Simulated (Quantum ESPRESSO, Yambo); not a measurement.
Two runs on CaO (honeycomb monolayer).

The cell holds 2 atoms: 1 Ca and 1 O. Its edges and angles: a = 3.770 Å, b = 3.770 Å, c = 14.000 Å, α = 90.0°, β = 90.0°, γ = 120.0°. Vacuum lies along c.

```xyz
2
Lattice="3.7697 0.0000 0.0000 -1.8848 3.2646 0.0000 0.0000 0.0000 14.0000" Properties=species:S:1:pos:R:3
Ca    0.0000    2.1764    6.9992
O     1.8848    1.0882    7.0008
```

The structure was relaxed with PBE. The runs that relaxed it are not among those shown.

The first (Yambo, G0W0 on PBE, norm-conserving files, 6×6×1 mesh, 217 bands, screening to 176.9 eV, Godby-Needs plasmon pole) moved the gap on the mesh from 2.57 eV to 4.93 eV.

Question: What gap does the second give (Yambo, one-shot Hartree-Fock on PBE, norm-conserving files, 6×6×1 mesh, 217 bands, static)?

10.61 eV, that is +5.68 eV from the first. Without screening, exchange opens the gap far too much.

Measured cost of this study's runs, whether or not they are used above (CaO, 2 atoms, cutoff 72 Ry), all on 4 MPI ranks of Arm Neoverse V1, shared host:

| program | run | level | k-mesh | bands | wall time |
| --- | --- | --- | --- | --- | --- |
| Quantum ESPRESSO's pw.x | SCF | PBE | 9×9×1 | – | 11 s |
| Quantum ESPRESSO's pw.x | states at fixed density | PBE | 6×6×1 | 459 | 3.1 min |

Each time is that of one step. Some steps read the files of earlier runs, which need not all be listed here.

[Paths, hosts, dates, memory and timing lines, banners, echoed tables and standing remarks are left out of the program output.]

[Logs are printed without paths, hosts, clocks, repeated set-up lines and the standing remarks that a program may print on its own settings, such as how far it seeks lower states.]

[Runs of the session that timed out or met a known fault of the program may be left out.]

[Hosts, paths, dates, database ids (printed as entryN), source tags and the programs' standing remarks are cut or masked in the printed files.]

[This study's Quantum ESPRESSO runs used version 7.5.]
